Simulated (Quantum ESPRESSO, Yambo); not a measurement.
# NiSeS (1T monolayer (Janus)): G0W0 with and without spin-orbit coupling, part 2 of 2

Is the spin-orbit change of the gap of NiSeS (1T monolayer (Janus)) the same in DFT and in GW?

Quantum ESPRESSO 7.5 and Yambo 5.3.0; PBE and many-body steps on it, plane waves. Known limits of the many-body steps: not at the basis limit; no spin polarisation; d states lean on the start; no spin-orbit coupling in some runs.

So far. Step 4 (Scalar-relativistic): The gap on the mesh goes from 0.45 eV to 1.13 eV, a correction of +0.68 eV. Step 5 (Empty states on the mesh, 6×6×1 mesh, 214 bands): On this mesh the gap is 0.318 eV.

### Step 6. Conversion and set-up

This step: Yambo 5.3.0; conversion and set-up on PBE with spin-orbit coupling, plane waves, norm-conserving pseudopotentials.

On the command line:

```console
$ (cd o/x.save; p2y > p2y.log; mv SAVE ../..); yambo > setup.log
```

What it wrote:

```text
 Yambo, version 5.3.0

 [02] CORE Variables Setup
 =========================

  [02.01] Unit cells
  ==================

  Cell kind             :  HCP
  Atoms in the cell     :  Ni  S  Se
  number of Ni atoms    :  1
  number of S  atoms    :  1
  number of Se atoms    :  1

  List of atomic masses
  Mass of Ni    :  58.69300
  Mass of S     :  32.06000
  Mass of Se    :  78.97100

  List of atomic coordinates    : [cc]
  Ni1       :   0.00000   0.00000  14.27328  order 1
  S1       : -0.32540E-09   3.7574       16.397      order 2
[...]
BZ  Q-points                                      :   36

 K/Q-points units:
 rlu = crystal or reduced units; cc = cartesian coordinates; iku = interal k-units

 Q [1]          [rlu]:  0.000000  0.000000  0.000000
 Q [2]          [rlu]:  0.42266E-17  0.16667       0.0000
 Q [3]          [rlu]:  0.84532E-17  0.33333       0.0000
 Q [4]          [rlu]: -0.12680E-16 -0.50000       0.0000
 Q [5]          [rlu]:  0.166667  0.166667  0.000000
 Q [6]          [rlu]:  0.166667  0.333333  0.000000
 Q [7]          [rlu]:  0.333333  0.333333  0.000000

  [03.01] X indexes
  =================

   [03.01.01] Sigma indexes
   ========================

 [06] Game Over & Game summary
```

### Step 7. With spin-orbit coupling

This step: G0W0 on PBE with spin-orbit coupling, plane waves, norm-conserving pseudopotentials.

gw3.in

```
HF_and_locXC
gw0
dyson
ppa
em1d
rim_cut
rim_w
RandQpts= 3000000
RandGvec= 100 RL
CUTGeo= "slab z"
RandGvecW= 9 RL
EXXRLvcs= 104 Ry
VXCRLvcs= 416 Ry
Chimod= "HARTREE"
% BndsRnXp
 1 | 214 |
%
NGsBlkXp= 8 Ry
% LongDrXp
 1 | 1 | 0 |
%
% GbndRnge
 1 | 214 |
%
DysSolver= "n"
ExtendOut
PPAPntXp= 27.21138 eV
% QPkrange
 1 | 1 | 45 | 52 |
 7 | 7 | 45 | 52 |
 2 | 2 | 45 | 52 |
%
```

On the command line:

```console
$ OMP_NUM_THREADS=1 mpirun -n 4 yambo -F gw3.in -J gw3 -C gw3 > gw3.log
```

What it wrote:

```text
 Yambo, version 5.3.0

 [02] CORE Variables Setup
 =========================

  [... cell, symmetries and grids as in the set-up ...]

  [02.05] Energies & Occupations
  ==============================

  [X] === General ===
  [X] Electronic Temperature                        :  0.000000  0.000000 [eV K]
  [X] Bosonic    Temperature                        :  0.000000  0.000000 [eV K]
  [X] Finite Temperature mode                       : no
  [X] El. density                                   :  0.31154E+24 [cm-3]
  [X] Fermi Level                                   :  0.213549 [eV]

  [X] === Gaps and Widths ===
  [X] Conduction Band Min                           :  0.317850 [eV]
  [X] Valence Band Max                              :  0.000000 [eV]
  [X] Filled Bands                                  :   48
  [X] Empty Bands                                   :   49  214
  [X] Direct Gap                                    :  0.863141 [eV]
  [X] Direct Gap localized at k                     :  2
  [X] Indirect Gap                                  :  0.317850 [eV]
  [X] Indirect Gap between kpts                     :   1   7
  [X] Last valence band width                       :  1.779040 [eV]
  [X] 1st conduction band width                     :  1.251145 [eV]

 [03] Transferred momenta grid and indexing
 ==========================================

 IBZ Q-points                                      :   7
 BZ  Q-points                                      :   36

 K/Q-points units:
 rlu = crystal or reduced units; cc = cartesian coordinates; iku = interal k-units

 Q [1]          [rlu]:  0.000000  0.000000  0.000000
 Q [2]          [rlu]:  0.42266E-17  0.16667       0.0000
 Q [3]          [rlu]:  0.84532E-17  0.33333       0.0000
[...]
RL volume               :  0.238571 [a.u.]
  Integrated volume       :  0.238563 [a.u.]

  [09.03] RIM integrals
  =====================

  Comparison between head Wc = W - v averages: < Wc > [au] RIM-W/RIM

   < -Wc [Q = 1] > 0.517016E-1 0.159601E-3 * < -Wc [Q = 2] > 0.005927 0.005732
   < -Wc [Q = 3] > 0.001032 0.001009 * < -Wc [Q = 4] > 0.342652E-3 0.339020E-3
   < -Wc [Q = 5] > 0.001524 0.001484 * < -Wc [Q = 6] > 0.485623E-3 0.479723E-3
   < -Wc [Q = 7] > 0.221984E-3 0.219506E-3

  Comparison between head Wc = W - v averages: < Wc > [au] RIM-W/RIM

   < -Wc [G = 1,G`=0] > 0.517016E-1 0.159601E-3 * < -Wc [G = 2,G`=0] >-0.002558 0.000000
   < -Wc [G = 3,G`=0] >-0.002558 0.000000 * < -Wc [G = 4,G`=0] > 0.405843E-4  0.00000
   < -Wc [G = 5,G`=0] > 0.405516E-4  0.00000 * < -Wc [G = 6,G`=0] > 0.146039E-3  0.00000
   < -Wc [G = 7,G`=0] > 0.146062E-3  0.00000 * < -Wc [G = 8,G`=0] >-0.348940E-4  0.00000
   < -Wc [G = 9,G`=0] >-0.348928E-4  0.00000

 [10] G0W0 (W PPA)
 =================

 [  GW  ] Bands range     :    1  214
 [GW/PPA] G damping       :  0.100000 [eV]

 QP @ state[ 1 ] K range:  1  2
 QP @ state[ 1 ] b range:   45   52
 QP @ state[ 2 ] K range:   7   7
 QP @ state[ 2 ] b range:   45   52

  Sc/G bands                                       :    1  214
  Sc/G damping                                     :  0.100000 ev
  Sc bands terminator                              : no
  Sx RL components                                 :  18633

  QP @ state[ 1 ] K range                          :  1  2
  QP @ state[ 1 ] b range                          :   45   52
  QP @ state[ 2 ] K range                          :   7   7
  QP @ state[ 2 ] b range                          :   45   52
  GF energies kind                                 : Perdew, Burke & Ernzerhof(X)+Perdew, Burke & Ernzerhof(C)
  GF WF`s kind                                     : Perdew, Burke & Ernzerhof(X)+Perdew, Burke & Ernzerhof(C)
  Xs energies kind                                 : Perdew, Burke & Ernzerhof(X)+Perdew, Burke & Ernzerhof(C)
  Xs WF`s kind                                     : Perdew, Burke & Ernzerhof(X)+Perdew, Burke & Ernzerhof(C)

 [14] Game Over & Game summary
```

Numbers from this step:

| Property | Result |
| --- | --- |
| G0W0 gap on the points computed | 1.006 eV |
| starting gap on the mesh | 0.3178 eV |
| k of the valence top | 0, 0, 0 |
| k of the conduction bottom | 0.3333, 0.3333, 0 |
| least direct G0W0 gap on the computed points | 1.577 eV |
| Z at the valence top | 0.6535 |
| Z at the conduction bottom | 0.6243 |

Against G0W0 in Yambo (6×6×1 mesh, 107 bands, screening to 108.8 eV, Godby-Needs plasmon pole), the gap moves by −0.129 eV.

### Step 8. Side by side

```csv
run,mesh,bands,screening cutoff (eV),DFT gap (eV),gap on the mesh (eV),direct (eV)
scalar-relativistic,6×6×1,107,108.8,0.450,1.135,1.607
with spin-orbit coupling,6×6×1,214,108.8,0.318,1.006,1.577
```

### Step 9. Results

| Property | Result |
| --- | --- |
| scalar-relativistic | 1.135 eV |
| with spin-orbit coupling | 1.006 eV |
| known limits | not at the basis limit; no spin polarisation; d states lean on the start; no spin-orbit coupling in some runs |

In words: With spin-orbit coupling: −0.129 eV against scalar-relativistic, −0.132 eV of it in the start. Bands and cutoff are finite, so the gap is not at the basis limit. The miss can reach some tenths of an eV and take either sign; the mesh is an error of its own. In the G0W0 runs levels were corrected at 3 k points alone, so a gap called «on the mesh» is the least over those, and an edge elsewhere would be missed. A denser mesh or path gives a starting gap of 0.38 eV: the GW mesh misses a band edge, so its gaps are not the fundamental one. The runs have no spin polarisation. For a closed low-spin shell that is the natural state; where a d or f shell is open it is a constraint, and the gap is then not the crystal's own. With d states at the gap, one-shot GW leans hard on its start.

[Paths, hosts, dates, memory and timing lines, banners, echoed tables and standing remarks are left out of the program output.]

[Logs are printed without paths, hosts, clocks, repeated set-up lines and the standing remarks that a program may print on its own settings, such as how far it seeks lower states.]

[Runs of the session that timed out or met a known fault of the program may be left out.]

[Hosts, paths, dates, database ids (printed as entryN), source tags and the programs' standing remarks are cut or masked in the printed files.]
